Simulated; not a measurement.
# Static equation of state of random alloy of the monoclinic HfO2 with Si on Hf sites line, x = 0.0938 (96 atoms)

The cell holds 96 atoms: 29 Hf, 64 O and 3 Si. Cell: a = 10.171 Å, b = 10.200 Å, c = 10.658 Å, α = 89.0°, β = 99.3°, γ = 88.8°. It derives from HfO2 (monoclinic HfO2 with Si on Hf sites) and SiO2, repeated 2×2×2. The starting structure: Monoclinic HfO2 with Si on Hf sites: 96 atoms, 3 of 32 Hf sites given to Si at random, cell and internal coordinates interpolated linearly between the end members (Vegard's rule); not relaxed, displaced by a Gaussian of 0.02 Å. Lattice constants are starting values near those of PBE.

Calculated with an electronic-structure code: Kohn-Sham DFT, r2SCAN, PAW (set soft_2), plane waves; cutoff 500 eV, Γ point, fixed occupations. Cell and atoms were relaxed first, to V0 = 11.362 Å³ an atom at a residual P0 = 0.018 GPa. The cell was then scaled evenly, and the atoms were relaxed at each volume.

```
volume (Å³/atom)  pressure (GPa)
          10.225           25.85
          10.680               ?
          11.021           6.739
          11.702          -5.628
          12.043          -10.09
```

Task: Fit the third-order Birch–Murnaghan equation to the rows given and interpolate to the withheld row.

**Working.**

Take the Eulerian strain f = ½[(V0/V)^(2/3) − 1] and the normalised pressure F = (P − P0) / [3f(1 + 2f)^(5/2)]. The third-order Birch–Murnaghan equation is then the line F = B0 + (3/2)B0(B′ − 4) f, so u = f and v = F.

| u = f | v = F (GPa) |
| --- | --- |
| 0.0363827 | 198.521 |
| 0.0102568 | 207.601 |
| -0.00975671 | 202.665 |
| -0.0190504 | 194.935 |

With n = 4: mean u = 0.00445809, mean v = 200.930, Σ(u − ū)² = 0.0018075, Σ(u − ū)(v − v̄) = 0.078060. Slope b = 0.078060 / 0.0018075 = 43.186; intercept a = v̄ − b ū = 200.74.

So B0 = a = 201 GPa and B′ = 4 + 2b/(3a) = 4.14. At the withheld volume f = 0.02106, F = a + b f = 201.6 GPa, and P = P0 + 3f(1 + 2f)^(5/2) F.

Prediction at 10.680: 14.14 GPa. The run gave 14.42 GPa, so the fit is low by 0.28 GPa (2.0 % of the value).

B′ = 4.1 lies in the range of 3 to 6 that is common for dense crystals. The series isn't one smooth equation of state: even a line fitted to all rows, the withheld one included, misses F by up to 2.7 % and the count of bonds changes along the series. B0 and B′ are then only the numbers of this fit, not moduli of the material. Among the rows given, the largest miss of the fit is at 10.225, by 0.49 GPa (1.4 % of the range of the table).

Limits: Static cells at zero temperature; the cell shape is held. The program notes that the SCF threshold of these relaxations is loose for the stress. Only the Γ point is sampled, in a cell whose shortest periodic width is 10 Å.

Measured cost of this study's runs, whether or not they are used above (r2SCAN, Hf29Si3O64, 96 atoms, k-mesh 1×1×1, cutoff 500 eV), all on 4 threads of Intel Xeon Platinum 8375C at 2.90GHz (Ice Lake), shared host:

| run | runs | wall time |
| --- | --- | --- |
| SCF and DOS | 1 | 65 s |
| relaxation of atoms | 5 | 3.6 to 5.4 min each |

[Logs are printed without paths, hosts, clocks, repeated set-up lines and the standing remarks that a program may print on its own settings, such as how far it seeks lower states.]

[Hosts, paths, dates, database ids (printed as entryN), source tags and the programs' standing remarks are cut or masked in the printed files.]
